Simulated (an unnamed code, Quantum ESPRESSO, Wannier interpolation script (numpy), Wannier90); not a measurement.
# Berry curvature and Hall response of free-standing square Mo monolayer, spacing 3.069 A

How large a transverse current does the Berry curvature of free-standing square Mo monolayer, spacing 3.069 A drive, and how does it follow the filling?

Method: PBE, plane waves, spinors with spin–orbit coupling; Wannier interpolation on the unnamed code's states.

## (1) The structure

The cell holds 1 atom: 1 Mo. Cell: a = 3.069 Å, b = 3.069 Å, c = 14.000 Å, α = 90.0°, β = 90.0°, γ = 90.0°. model lattice. Vacuum lies along c.

 

## (2) The state with spin–orbit coupling

Anomalous and spin Hall currents need spin–orbit coupling here, so the states are spinors from the start. The run fixes the density and the energy scale for the windows of the Wannier step. With the coupling on, the direction of the moments lowers the symmetry and decides which components may be finite. A path through the zone is solved too, as a test for the model.

Starting order: parallel moments, majority spin along (0.00, 0.00, 1.00).

Contents of input.yaml:

```yaml
crystal:
  lattice:
    - [3.069, 0.0, 0.0]
    - [0.0, 3.069, 0.0]
    - [0.0, 0.0, 14.0]
  atoms:
    - { symbol: Mo, position: [0.0, 0.0, 0.5], spin: 1.0, spin_axis: [0.0, 0.0, 1.0] }
kpoints:
  mp_grid: { grid: [7, 7, 1] }
  band_path:
    path: [[0.0, 0.0, 0.0], [0.0, 0.5, 0.0], [0.5, 0.5, 0.0], [0.0, 0.0, 0.0]]
    npoints: 15
scf:
  occupations: { method: fermi_dirac, width: 0.05 }
  n_extra_bands: 14
  max_iter: 120
hamiltonian:
  xc: pbe
  pseudopotentials: { kind: nc_fr }
magnetization:
  noncollinear: true
  spin_orbit: true
basis:
  ecutwfc: 870.0
output:
  write_bands: true
  eigenvalues: true
checkpoint:
  write: ck
```

Launch:

```console
dft run input.yaml --threads 2 --pin off --max-ram 6144MiB --backend cpu --events-out ev --progress --plain --runs-dir out
```

Numbers of over 12 decimals in the logs are rounded to 6 here.

Output:

```text
Warning: basis.ecutwfc = 870 eV is below the records' recommended 1088.45545 eV, and the density's cutoff is lower with it unless basis.ecutrho_ratio is high enough to keep the records' density cutoff: compare with a run at a higher cutoff
scf.n_extra_bands = 14 over 14 filled bands (N_el = 14.0): the run solves 28 bands
Engine: dft, aarch64-unknown-linux-gnu
Pseudopotentials: kind: nc_fr
Pseudopotential: Mo, nc_fr, valence charge 14, recommended cutoff 1088.45545 eV (normal), Mo.nc_fr.paw (PseudoDojo's, or run here from an input of PseudoDojo's: the run reads no file of this project's for it)
Functional definition: PBE
  parameter kappa = 0.804
  parameter beta = 0.066725
  exchange = pbe_x(kappa = kappa, mu = beta*pi^2/3)
  correlation = pbe_c(beta = beta)
Crystal: 1 atoms, lattice volume = 131.863 Å³
Basis set: ecut = 870 eV, 7771 PW (Γ)
Bands: 28, of which v1, the nominal top of the filled ones, is band 14 counted from 1 (13 counted from 0)
Symmetry: 8 space group operations + 8 with time reversal
Magnetic group: BNS 123.345 (UNI 1005), of the structure as read, at distance tolerance 5.1e-5 Å
k-points: 10 of 49 (time reversal used)
Projection manifold: j_resolved (fully-relativistic pseudo-atomic orbitals)
Non-local potential: Mo, projectors of the file, l = 0: 2, l = 1: 4, l = 2: 4
Initial density: superposition of atomic densities (neutral atoms: chi_scale 0, normalization atom)
Starting moments: Σ|m| = 1 μB on 1 of 1 site
Initial wavefunctions: pseudopotential atomic-orbital guess
Functional: x = pbe(κ = 0.804, μ = 0.219515), c = pbe(β = 0.066725)
SCF iter   1: F=—  HF=-1907.875765 eV  |F-HF|=—  |Δ(HF+E_count)|=         —  Δρ=3.14e-2  dr2=1.67e0  dr2_m=1.38e-1  ethr=3.10e-3  |M|=7.58e-1 ∫|m|=7.60e-1 μB  |m|>n=1.4e-1 m-floor=1.4e-1 τ_xc=0.0e0 mc-row=1.4e-1  β_m=0.30  ⟨swp⟩=8.7  Hψ=1819  notcnv=0  defer=13
preconditioner: auto → none  [metal: Δε(μ)=0.063 eV  Ē_g=5.213 eV  σ=0.050 eV  W_gap=0.30  n_scr=8 (ndim 8)  ℏωp=7.9 eV  f_vac=0.645  D(μ)=2.45/eV (n_scr^D=8)  sad-step TF]
SCF iter   2: F=—  HF=-1907.596881 eV  |F-HF|=—  |Δ(HF+E_count)|=   2.79e-1  Δρ=1.90e-2  dr2=6.25e-1  dr2_m=6.70e-2  ethr=3.10e-3  |M|=7.75e-1 ∫|m|=7.79e-1 μB  |m|>n=5.4e-2 m-floor=5.5e-2 τ_xc=7.2e-4 mc-row=5.5e-2 uncertified=64  β_m=0.30  ⟨swp⟩=2.9  Hψ=521  notcnv=0  defer=25
SCF iter   3: F=—  HF=-1907.454690 eV  |F-HF|=—  |Δ(HF+E_count)|=   1.42e-1  Δρ=1.07e-2  dr2=2.47e-2  dr2_m=3.44e-2  ethr=3.10e-3  |M|=8.61e-1 ∫|m|=8.62e-1 μB  |m|>n=3.8e-2 m-floor=3.9e-2 τ_xc=1.2e-3 mc-row=3.9e-2 uncertified=13796  β_m=0.30  ⟨swp⟩=2.9  Hψ=400  notcnv=0  defer=25
SCF iter   4: F=—  HF=-1907.472563 eV  |F-HF|=—  |Δ(HF+E_count)|=   1.79e-2  Δρ=8.92e-3  dr2=8.21e-3  dr2_m=2.41e-2  ethr=1.77e-4  |M|=9.37e-1 ∫|m|=9.38e-1 μB  |m|>n=4.4e-2 m-floor=7.8e-2 τ_xc=1.7e-3 mc-row=7.8e-2 uncertified=9594  β_m=1.00  ⟨swp⟩=3.0  Hψ=544  notcnv=0  defer=50
SCF iter   5: F=—  HF=-1907.528684 eV  |F-HF|=—  |Δ(HF+E_count)|=   5.61e-2  Δρ=9.00e-3  dr2=2.22e-3  dr2_m=2.50e-2  ethr=5.87e-5  |M|=1.18e0 ∫|m|=1.18e0 μB  |m|>n=0.0e0 m-floor=0.0e0 τ_xc=2.6e-3 mc-row=0.0e0 uncertified=6726  β_m=1.00  ⟨swp⟩=3.1  Hψ=516  notcnv=0  defer=50
SCF iter   6: F=—  HF=-1907.576489 eV  |F-HF|=—  |Δ(HF+E_count)|=   4.78e-2  Δρ=8.08e-3  dr2=1.56e-2  dr2_m=2.08e-2  ethr=1.58e-5  |M|=1.44e0 ∫|m|=1.44e0 μB  |m|>n=0.0e0 m-floor=0.0e0 τ_xc=4.8e-3 mc-row=0.0e0 uncertified=20364  β_m=1.00  ⟨swp⟩=3.2  Hψ=594  notcnv=0  defer=50
SCF iter   7: F=—  HF=-1907.599748 eV  |F-HF|=—  |Δ(HF+E_count)|=   2.33e-2  Δρ=7.36e-3  dr2=3.44e-2  dr2_m=1.33e-2  ethr=1.58e-5  |M|=1.64e0 ∫|m|=1.64e0 μB  |m|>n=0.0e0 m-floor=0.0e0 τ_xc=9.7e-3 mc-row=0.0e0 uncertified=32586  β_m=1.00  ⟨swp⟩=2.0  Hψ=494  notcnv=0  defer=50
SCF iter   8: F=—  HF=-1907.609001 eV  |F-HF|=—  |Δ(HF+E_count)|=   9.25e-3  Δρ=4.99e-3  dr2=9.81e-3  dr2_m=8.28e-3  ethr=1.58e-5  |M|=1.80e0 ∫|m|=1.80e0 μB  |m|>n=0.0e0 m-floor=0.0e0 τ_xc=1.5e-2 mc-row=0.0e0 uncertified=31238  β_m=1.00  ⟨swp⟩=2.0  Hψ=513  notcnv=0  defer=50
SCF iter   9: F=—  HF=-1907.619937 eV  |F-HF|=—  |Δ(HF+E_count)|=   1.09e-2  Δρ=8.01e-3  dr2=3.29e-2  dr2_m=4.45e-3  ethr=1.58e-5  |M|=1.89e0 ∫|m|=1.89e0 μB  |m|>n=0.0e0 m-floor=0.0e0 τ_xc=2.3e-2 mc-row=0.0e0 uncertified=37548  β_m=1.00  ⟨swp⟩=2.0  Hψ=487  notcnv=0  defer=50
SCF iter  10: F=—  HF=-1907.620397 eV  |F-HF|=—  |Δ(HF+E_count)|=   4.59e-4  Δρ=7.63e-3  dr2=2.49e-2  dr2_m=2.06e-3  ethr=1.58e-5  |M|=1.92e0 ∫|m|=1.92e0 μB  |m|>n=1.1e-3 m-floor=2.2e-3 τ_xc=2.6e-2 mc-row=2.2e-3 uncertified=38154  β_m=0.30  ⟨swp⟩=3.0  Hψ=395  notcnv=0  defer=50
Mixer restart at iter 10: flushing history
spin-set hold released at iteration 10 (site moments contracting): the magnetisation degrees of freedom join the quasi-Newton model from the next iteration; the mixer history was flushed
SCF iter  11: F=—  HF=-1907.619538 eV  |F-HF|=—  |Δ(HF+E_count)|=   8.58e-4  Δρ=5.26e-3  dr2=9.50e-3  dr2_m=1.10e-3  ethr=1.58e-5  |M|=1.92e0 ∫|m|=1.92e0 μB  |m|>n=1.7e-1 m-floor=1.7e-1 τ_xc=2.7e-2 mc-row=1.7e-1 uncertified=15610  β_m=0.51  ⟨swp⟩=2.9  Hψ=421  notcnv=0  defer=52
SCF iter  12: F=—  HF=-1907.621328 eV  |F-HF|=—  |Δ(HF+E_count)|=   1.79e-3  Δρ=1.68e-3  dr2=2.04e-3  dr2_m=3.76e-4  ethr=1.58e-5  |M|=1.93e0 ∫|m|=1.93e0 μB  |m|>n=9.4e-2 m-floor=9.4e-2 τ_xc=3.4e-2 mc-row=9.4e-2 uncertified=16738  β_m=0.50  ⟨swp⟩=2.2  Hψ=314  notcnv=0  defer=52
SCF iter  13: F=—  HF=-1907.621590 eV  |F-HF|=—  |Δ(HF+E_count)|=   2.62e-4  Δρ=4.87e-4  dr2=5.06e-5  dr2_m=1.19e-4  ethr=1.46e-5  |M|=1.93e0 ∫|m|=1.93e0 μB  |m|>n=0.0e0 m-floor=0.0e0 τ_xc=3.9e-2 mc-row=0.0e0 uncertified=768  β_m=0.67  ⟨swp⟩=2.5  Hψ=349  notcnv=0  defer=52
SCF iter  14: F=—  HF=-1907.621827 eV  |F-HF|=—  |Δ(HF+E_count)|=   2.36e-4  Δρ=2.74e-4  dr2=1.64e-5  dr2_m=4.20e-5  ethr=3.61e-7  |M|=1.93e0 ∫|m|=1.94e0 μB  |m|>n=8.2e-6 m-floor=8.2e-6 τ_xc=4.3e-2 mc-row=8.2e-6 uncertified=4750  β_m=0.84  ⟨swp⟩=2.6  Hψ=442  notcnv=0  defer=52
SCF iter  15: F=—  HF=-1907.621934 eV  |F-HF|=—  |Δ(HF+E_count)|=   1.08e-4  Δρ=3.30e-5  dr2=2.38e-7  dr2_m=8.77e-7  ethr=1.17e-7  |M|=1.93e0 ∫|m|=1.94e0 μB  |m|>n=0.0e0 m-floor=0.0e0 τ_xc=4.8e-2 mc-row=0.0e0 uncertified=582  β_m=0.92  ⟨swp⟩=3.5  Hψ=511  notcnv=0  defer=52
SCF iter  16: F=—  HF=-1907.621937 eV  |F-HF|=—  |Δ(HF+E_count)|=   2.57e-6  Δρ=2.02e-5  dr2=4.52e-8  dr2_m=3.05e-7  ethr=7.14e-10  |M|=1.93e0 ∫|m|=1.94e0 μB  |m|>n=0.0e0 m-floor=0.0e0 τ_xc=4.8e-2 mc-row=0.0e0 uncertified=396  β_m=0.96  ⟨swp⟩=14.0  Hψ=1804  notcnv=0
SCF iter  17: F=—  HF=-1907.621938 eV  |F-HF|=—  |Δ(HF+E_count)|=   9.45e-7  Δρ=1.03e-5  dr2=2.78e-8  dr2_m=6.24e-8  ethr=3.23e-10  |M|=1.93e0 ∫|m|=1.94e0 μB  |m|>n=0.0e0 m-floor=0.0e0 τ_xc=4.9e-2 mc-row=0.0e0 uncertified=472  β_m=0.98  ⟨swp⟩=6.1  Hψ=1128  notcnv=0
SCF iter  18: F=—  HF=-1907.621938 eV  |F-HF|=—  |Δ(HF+E_count)|=   1.52e-7  Δρ=3.73e-6  dr2=1.57e-9  dr2_m=8.88e-9  ethr=1.99e-10  |M|=1.93e0 ∫|m|=1.94e0 μB  |m|>n=0.0e0 m-floor=0.0e0 τ_xc=4.9e-2 mc-row=0.0e0 uncertified=412  β_m=0.99  ⟨swp⟩=5.7  Hψ=1011  notcnv=0
SCF iter  19: F=-1907.621938 eV  HF=-1907.621938 eV  |F-HF|=1.20e-9  |Δ(HF+E_count)|=   2.10e-8  Δρ=1.47e-6  dr2=2.99e-10  dr2_m=1.34e-9  ethr=1.12e-11  |M|=1.93e0 ∫|m|=1.94e0 μB  |m|>n=0.0e0 m-floor=0.0e0 τ_xc=4.9e-2 mc-row=0.0e0 uncertified=388  ⟨swp⟩=5.6  Hψ=900  notcnv=0
SCF 1 converged in 19 iterations: F = -1907.621938 eV  dr2 = 2.99e-10
NSCF: frozen V_eff on 46 k-points
SCF converged after 19 iterations
Magnetization: |M| = 1.9308 μB,  M = (-0.0000, +0.0000, +1.9308) μB
Absolute magnetization: 1.9395 μB (∫|m|)
  site 0: m = (-0.0000, -0.0000, +1.4971) μB, |m| = 1.4971 μB  (R = 1.27 Å)
Free energy (F): -1907.621938 eV
Harris-Foulkes:  -1907.621938 eV  (|F-HF|=1.20e-9)
Internal energy: -1907.600592 eV  (E = F + TS)
E sigma→0 (E₀):  -1907.611265 eV
Entropy (-TS):   -0.021346 eV (-21.346 meV/atom)
Fermi energy:    -1.361609 eV
--- Per-component energies (eV) ---
  E_band       = -357.223845
  E_kinetic    = 602.636078
  E_local      = -4830.900875  (includes V_loc(G=0)·N_el)
  E_nonlocal   = 230.962438
  E_hartree    = 1962.038016
  E_xc         = -275.493077
  E_vxc        = -283.997102  (∫ρ·V_xc dr)
  E_ewald      = 403.156828
  E_smearing   = -0.021346  (= −TS)
  E_closure    = 0.000000  (closes the sum)
  Σ components = -1907.621938   (vs F -1907.621938, Δ=0.00e0)
--- Band table (eV; the first three rows and the last of 10) ---
  k-point 0: bands = [... 10 lower, -3.5697, -2.8880, -2.7985, -0.9001, -0.8247, -0.7342, -0.4508, 0.2531, ... 10 higher]
  k-point 1: bands = [... 10 lower, -3.2853, -2.6697, -2.6077, -1.6432, -0.7559, -0.7167, -0.5484, -0.0269, ... 10 higher]
  k-point 2: bands = [... 10 lower, -2.5074, -2.4180, -2.1303, -1.6182, -1.3993, -0.6601, -0.6116, -0.3052, ... 10 higher]
  k-point 9: bands = [... 10 lower, -2.4908, -2.3811, -1.6741, -1.2611, -1.1836, 0.6311, 0.6463, 1.4278, ... 10 higher]
```

Run time: 1.8 min. Hardware: 2 threads of Arm Neoverse N1, shared host; peak memory 0.79 GiB; 3.6 min of CPU time.

The column dr2 measures how far the density is from self-consistency, as an energy; F and HF (Harris–Foulkes) agree once it is small.

This step gave:

```yaml
fermi_energy: -1.362 eV
magnetization: 1.931 μB
```

Spin moment about the atom, smooth weight 0.5 Å wide by atom:

```csv
atom,x (μB),y (μB),z (μB),size
Mo1,0.00,0.00,1.19,1.19
```

The run ends ferromagnetic, in the typed pattern.

The cutoff lies under the one recommended for these potentials, to save time; total energies need not be converged at it.

## (3) Overlaps and projections

The dense sums are done on a tight-binding model made from this coarse mesh. The frozen window covers the Fermi energy, where the model has to be best; the outer window reaches high to give the trial orbitals states to project on.

Trial orbitals: Mo 5s, Mo 5p and Mo 4d (18 spinor functions). The windows are counted from the Fermi energy of the run before: outer to 38.0 eV above it, frozen to 3.0 eV.

input.yaml, the sections that differ from step 2:

```yaml
kpoints:
  mp_grid: { grid: [7, 7, 1] }
checkpoint:
  read: ck
  post_process_only: true
output:
  wannier:
    kmesh: [5, 5, 1]
    projections:
      - { species: Mo, l: s, shell: 5 }
      - { species: Mo, l: p, shell: 5 }
      - { species: Mo, l: d, shell: 4 }
    seedname: w
    disentanglement:
      window: [-5.17, 36.64]
      frozen_window: [-5.17, 1.64]
      conv_tol: 1.0e-07
      mix: 0.5
    minimise: true
    conv_tol: 1.0e-05
    max_iter: 1500
    write_tb: true
    ahc: { kmesh: [15, 15, 1], sigma_tolerance_s_per_cm: 10.0 }
# crystal, scf, hamiltonian, magnetization, basis: as in step 2
```

Output:

```text
[...]
Mo: the file doesn't list 5p, so it is added from the neutral free atom
[...]
Crystal: 1 atoms, lattice volume = 131.863 Å³
Basis set: ecut = 870 eV, 7771 PW (Γ)
Bands: 28, of which v1, the nominal top of the filled ones, is band 14 counted from 1 (13 counted from 0)
Symmetry: 8 space group operations + 8 with time reversal
[...]
k-points: 10 of 49 (time reversal used)
Projection manifold: j_resolved (fully-relativistic pseudo-atomic orbitals)
[...]
Stability of the state it starts from, as read at its close in the noncollinear treatment: not read negative (Ritz values of 1 − χ₀K, real part plus size of imaginary part, from 0.31 to 0.46, by its mixing steps under the symmetry group of the SCF that read it)
Starting moments: Σ|m| = 1 μB on 1 of 1 site; this step starts from the density that it was given
[...]
NSCF: frozen V_eff on 10 k-points
SCF 1: post-processed at a frozen density
[...]
WARN: eigensolver did not converge (k=6): 1 band(s) unlocked after 2 eigensolves, warm-restarted (20 sweeps on the last) at ethr=1.28e-12 eV (storage-precision floor; scheduled 1.00e-12 eV) (lowest unlocked band 27, counted from 0; max residual 3.97e-4 eV among the unlocked bands, 3.97e-4 eV over every band; other slots of this pass that fall short are told together in one closing line; warning suppressed until the next SCF loop or pass starts)
WARN: eigensolver did not converge in 2 slots of this pass, the one above among them; of largest residual over every band (k=6): 1 band(s) unlocked (lowest unlocked band 27, counted from 0; max residual 3.97e-4 eV among the unlocked bands, 3.97e-4 eV over every band); of lowest unlocked band (k=6): band 27
the Wannier pass solved 9 of the 25 points of its mesh, and has the states at the others by symmetry: states obtained by the crystal's operations at points that were solved too leave a residual of 2.10e-13 eV (read by the count's bands and the next), within 1.11e-5 eV
[...]
post-processed at a frozen density (a non-self-consistent diagonalisation pass)
Frozen density: held to its close (this run's Kohn–Sham map moves it by 1.002 times the closing residual that it is held to, a close tighter than 2.5e-8 e/Å³ being held as that figure; up to 4 times is held)
Magnetization: |M| = 1.9308 μB,  M = (-0.0000, +0.0000, +1.9308) μB
Absolute magnetization: 1.9395 μB (∫|m|)
  site 0: m = (+0.0000, -0.0000, +1.4971) μB, |m| = 1.4971 μB  (R = 1.27 Å)
Free energy (F): -1907.621938 eV
[...]
Internal energy: -1907.600592 eV  (E = F + TS)
E sigma→0 (E₀):  -1907.611265 eV
Entropy (-TS):   -0.021346 eV (-21.346 meV/atom)
Fermi energy:    -1.361609 eV
[...]
--- Band table (eV; the first three rows and the last of 10) ---
  k-point 0: bands = [... 10 lower, -3.5697, -2.8880, -2.7985, -0.9001, -0.8247, -0.7342, -0.4508, 0.2531, ... 10 higher]
  k-point 1: bands = [... 10 lower, -3.2853, -2.6697, -2.6077, -1.6432, -0.7559, -0.7167, -0.5484, -0.0269, ... 10 higher]
  k-point 2: bands = [... 10 lower, -2.5074, -2.4180, -2.1303, -1.6182, -1.3993, -0.6601, -0.6116, -0.3052, ... 10 higher]
  k-point 9: bands = [... 10 lower, -2.4908, -2.3811, -1.6741, -1.2611, -1.1836, 0.6311, 0.6463, 1.4278, ... 10 higher]
Wannier search: line search 1 of at most 1500: gauge-dependent spread (as the search counts it) 13.3203081 Å², largest recent change 3.0e0 Å² and fall left 7.6e-2 Å² against conv_tol 1.0e-5 Å², 0 stops escaped
WARN: <dir> by an estimate from the overlaps, the levels of the selected subspace lie 0.021 eV from the frozen bands on average, midway between mesh points. Up to 0.02 eV counts as a good interpolation. More projections, another frozen window or a finer output.wannier.kmesh can bring them closer
```

Wall time 13 min (2 threads); peak memory 2.1 GiB.

Read from the output:

```yaml
gauge_invariant_spread: 19.76 Å²
total_spread: 24.85 Å²
line_searches_of_the_spread: 54
subspace_iterations: 119
mean_miss_of_frozen_states_between_mesh_points: 0.02101 eV
```

w.ahc.toml

```text
mesh = [15, 15, 1]
sigma_tolerance_s_per_cm = 10.0
# the errors of sigma are of its sum over the zone: they say nothing of the Wannier model that is summed
dis_n_iter = 119
dis_converged = true
minimise_n_iter = 54
minimise_converged = true
minimise_end = "settled"
b_vectors_match_mmn = true
fermi_source = "both-meshes"

[[fermi]]
fermi_ev = -1.3834
sigma_source = "wannier-interpolation"
sigma_s_per_cm = [0.0001, -0.0004, 60.9451]

[fermi.scan]
fermi_ev = -1.3834
bz_sum = "stratified"
sigma_s_per_cm = [0.0001, -0.0004, 60.9451]
sigma_error_s_per_cm = [0.0002, 0.0007, 5.9271]
stratified_sigma_s_per_cm = [0.0001, -0.0004, 60.9451]
stratified_standard_error_s_per_cm = [0.0002, 0.0007, 5.9271]
near_crossing_error_s_per_cm = 9.8238
filled_states_min_max = [5, 8]
cells_refined = 5

[fermi.scan.terms_ang2]
omega_bar = [0.0000, 0.0000, 0.0049]
d_a = [-0.0000, 0.0000, 0.0131]
d_d = [0.0000, 0.0000, -0.3482]
```

The run warns that some states missed the solver's threshold; the test on the path below shows whether that reached the model.

(Continued in part 2 of 2.)

[Logs and program files are shortened in this print: banners, set-up blocks, solver, clock and traceback lines can be left out without a mark of their own.]

[Logs are printed without paths, hosts, clocks, repeated set-up lines and the standing remarks that a program may print on its own settings, such as how far it seeks lower states.]

[Hosts, paths, dates, database ids (printed as entryN), source tags and the programs' standing remarks are cut or masked in the printed files.]

[Where a cell is said to come from a database of computed structures, the database is the Materials Project.]

[Lattice constants of own cells that a recipe calls measured were typed without a cited source.]

[This study's Quantum ESPRESSO runs used version 7.5.]
